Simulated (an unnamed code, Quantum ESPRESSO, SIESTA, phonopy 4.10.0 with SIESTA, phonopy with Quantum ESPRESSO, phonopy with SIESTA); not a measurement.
# NaBeBr3 (Pm-3m): what a setting does to phonons from forces, part 2 of 2

Which setting is enough for the force constants of NaBeBr3 (Pm-3m)?

Quantum ESPRESSO 7.5; DFT LDA, plane waves, GBRV ultrasoft pseudopotentials (first level; the others are named where they enter).

So far, highest optical zone-centre mode (no LO-TO term) (cm⁻¹): step 5 (from forces to phonons, Quantum ESPRESSO LDA (own cell)) 133; step 7 (from forces to phonons, basis TZP) 130; step 10 (force constants by phonopy, basis SZ) 436; step 13 (from forces to phonons, basis SZP) 142; step 16 (force constants by phonopy, basis DZ) 493.

The structure was built from a prototype and need not be the compound's stable phase.

## 18. Displaced cells, basis DZP

Strictly confined atomic orbitals (DZP) keep the basis small; forces then carry an error of the basis and a ripple from the real-space grid.

This step: DFT LDA, numerical atomic orbitals (DZP), PseudoDojo norm-conserving pseudopotentials converted to PSML (SIESTA 5.4.2).

forces.py

```python
import os
import numpy as np
from ase.io import read, write
from ase.units import Rydberg
from ase.calculators.siesta import Siesta
from ase.calculators.siesta.parameters import Species
from glob import glob

def calculator(label):
    return Siesta(label='siesta', directory=label, command='mpirun -n 4 siesta < PREFIX.fdf > PREFIX.out', xc='PW92', basis_set='DZP',
                  energy_shift=0.005 * Rydberg, mesh_cutoff=800 * Rydberg, spin='non-polarized', pseudo_path=os.path.abspath('pseudo'), symlink_pseudos=True,
                  species=[Species(symbol=e, basis_set='DZP', pseudopotential=e + '.psml') for e in ['Na', 'Be', 'Br']],
                  fdf_arguments={'kgrid.MonkhorstPack': ['6 0 0 0.0', '0 6 0 0.0', '0 0 6 0.0'], 'SCF.DM.Tolerance': 1e-6, 'MaxSCFIterations': 200, 'SCF.MustConverge': True,
                                 'ElectronicTemperature': '0.01 eV', 'SCF.Mixer.Weight': 0.2, 'SCF.Mixer.History': 8, 'Diag.ParallelOverK': True, 'PAO.Polarization.NonPerturbative': True,
                                 'Grid.CellSampling': ['0.5 0.5 0.0', '0.5 0.0 0.5', '0.0 0.5 0.5']})

forces = []
for name in sorted(glob('POSCAR-*')):
    atoms = read(name, format='vasp')
    atoms.calc = calculator(name.replace('POSCAR', 'disp'))
    forces.append(atoms.get_forces())
    print(name, 'energy', round(atoms.get_potential_energy(), 6), 'eV  largest force', round(float(abs(forces[-1]).max()), 5), 'eV/A', flush=True)
np.save('forces.npy', np.array(forces))
```

POSCAR

```
Na Be Br
 1.0000000000000000
     4.8178136000000009    0.0000000000000000    0.0000000000000000
     0.0000000000000000    4.8178136000000009    0.0000000000000000
     0.0000000000000000    0.0000000000000000    4.8178136000000009
 Na  Be  Br 
   1   1   3
Direct
  0.0000000000000000  0.0000000000000000  0.0000000000000000
  0.5000000000000000  0.5000000000000000  0.5000000000000000
  0.5000000000000000  0.5000000000000000  0.0000000000000000
  0.5000000000000000  0.0000000000000000  0.5000000000000000
  0.0000000000000000  0.5000000000000000  0.5000000000000000
```

displace.py

```python
import phonopy
from phonopy.interface.calculator import read_crystal_structure, write_supercells_with_displacements

cell, info = read_crystal_structure('POSCAR', interface_mode='vasp')
ph = phonopy.Phonopy(cell, supercell_matrix=[1, 1, 1], primitive_matrix='P')
ph.generate_displacements(distance=0.02)
write_supercells_with_displacements('vasp', ph.supercell, ph.supercells_with_displacements)
ph.save('phonopy_disp.yaml')
print(len(ph.supercells_with_displacements), 'displaced supercells of', len(ph.supercell), 'atoms')
```

The run is started by

```
$ python displace.py
$ python forces.py
```

The largest force components lie between 0.0076 and 0.045 eV/Å.

## 19. From forces to phonons, basis DZP

phonons.py

```python
import numpy as np
import phonopy

ph = phonopy.load('phonopy_disp.yaml', produce_fc=False, is_nac=False)
f = np.load('forces.npy')
ph.forces = f - f.mean(axis=1, keepdims=True)
ph.produce_force_constants()
ph.symmetrize_force_constants()
ph.run_qpoints([[0, 0, 0]])
print('THz', np.round(ph.qpoints.frequencies[0], 3))
ph.set_irreps([0, 0, 0], degeneracy_tolerance=0.05)
ph.show_irreps()
```

The run is started by

```
$ python phonons.py
```

The highest optical mode goes from 133.4 cm⁻¹ in the first run to 133.4 cm⁻¹ in the same cell.

## 20. Side by side: Quantum ESPRESSO LDA GBRV ultrasoft 45 (own cell) and SIESTA LDA DZP

Numbers from this step:

| Quantity | Value |
| --- | --- |
| root-mean-square difference | 9.26 cm⁻¹ |
| largest difference | 18.24 cm⁻¹ |

Optical modes, paired by symmetry label. Frequencies side by side, by row:

| q (reciprocal lattice) | mode | Quantum ESPRESSO LDA GBRV ultrasoft 45 (own cell) (cm⁻¹) | SIESTA LDA DZP (cm⁻¹) |
| --- | --- | --- | --- |
| 0 0 0 | 1 | -265.3 | -266.3 |
| 0 0 0 | 2 | -265.3 | -266.3 |
| 0 0 0 | 3 | -265.3 | -266.3 |
| 0 0 0 | 4 | -52.68 | -70.92 |
| 0 0 0 | 5 | -52.68 | -70.92 |
| 0 0 0 | 6 | -52.68 | -70.92 |
| 0 0 0 | 10 | 34.12 | 31.1 |
| 0 0 0 | 11 | 34.12 | 31.1 |
| 0 0 0 | 12 | 34.12 | 31.1 |
| 0 0 0 | 13 | 133.4 | 133.4 |
| 0 0 0 | 14 | 133.4 | 133.4 |
| 0 0 0 | 15 | 133.4 | 133.4 |

The largest difference on the solved modes is 18.2 cm⁻¹, 6.9 % of the first level's largest frequency in size, on a mode that goes from 53i to 71i cm⁻¹.

## 21. All levels side by side

Results are set side by side.

Optical modes at the zone centre, no LO-TO term. Levels:

```csv
level,volume (Å³/atom),highest (cm⁻¹),median (cm⁻¹),lowest optical (cm⁻¹),imaginary modes
Quantum ESPRESSO LDA GBRV ultrasoft 45 (own cell),22.37,133.4,-9.3,-265.3,6
SIESTA LDA TZP,22.37,129.6,-22.4,-244.6,6
SIESTA LDA SZ,22.37,435.9,112.2,-68.8,3
SIESTA LDA SZP,22.37,141.9,-33.5,-237,6
SIESTA LDA DZ,22.37,493.3,86.9,-79.8,3
SIESTA LDA DZP,22.37,133.4,-19.9,-266.3,6
```

The highest mode spans 129.6 to 493.3 cm⁻¹ over the rows.

## 22. What came out

| Quantity | Value |
| --- | --- |
| space group after relaxation | Pm-3m |
| highest and lowest optical mode, Quantum ESPRESSO LDA GBRV ultrasoft 45 (own cell) | 133 and -265 cm⁻¹ |
| highest and lowest optical mode, SIESTA LDA TZP | 130 and -245 cm⁻¹ |
| highest and lowest optical mode, SIESTA LDA SZ | 436 and -69 cm⁻¹ |
| highest and lowest optical mode, SIESTA LDA SZP | 142 and -237 cm⁻¹ |
| highest and lowest optical mode, SIESTA LDA DZ | 493 and -80 cm⁻¹ |
| highest and lowest optical mode, SIESTA LDA DZP | 133 and -266 cm⁻¹ |
| highest optical zone-centre mode (no LO-TO term) (first level) | 133.4 cm⁻¹ |

In words: No other member holds the modes within 3 cm⁻¹ of SIESTA LDA TZP; the nearest moves one by 21.7 cm⁻¹, so the series doesn't show convergence. Against the plane-wave reference SIESTA LDA TZP misses by 5.8 % of its largest frequency in size (root mean square), an offset that the series doesn't resolve (program, basis, potentials); SIESTA LDA DZP comes nearer, at 3.5 %. With Quantum ESPRESSO LDA the optical modes of NaBeBr3 at the zone centre run from 265i to 133 cm⁻¹, so the structure is a saddle point at this level. Without the LO-TO term the highest polar mode is the transverse one. Every level has imaginary modes at the zone centre, so this structure is a saddle point. All members share one cell. These are harmonic frequencies at zero temperature: anharmonic shifts and linewidths and thermal expansion are left out. The unnamed code's run uses PAW files made for PBE under another functional. The structure is a hypothetical one, built on a prototype.

[Host names and launcher messages were left out of these logs when they were recorded.]

[Logs are printed without paths, hosts, clocks, repeated set-up lines and the standing remarks that a program may print on its own settings, such as how far it seeks lower states.]

[Hosts, paths, dates, database ids (printed as entryN), source tags and the programs' standing remarks are cut or masked in the printed files.]
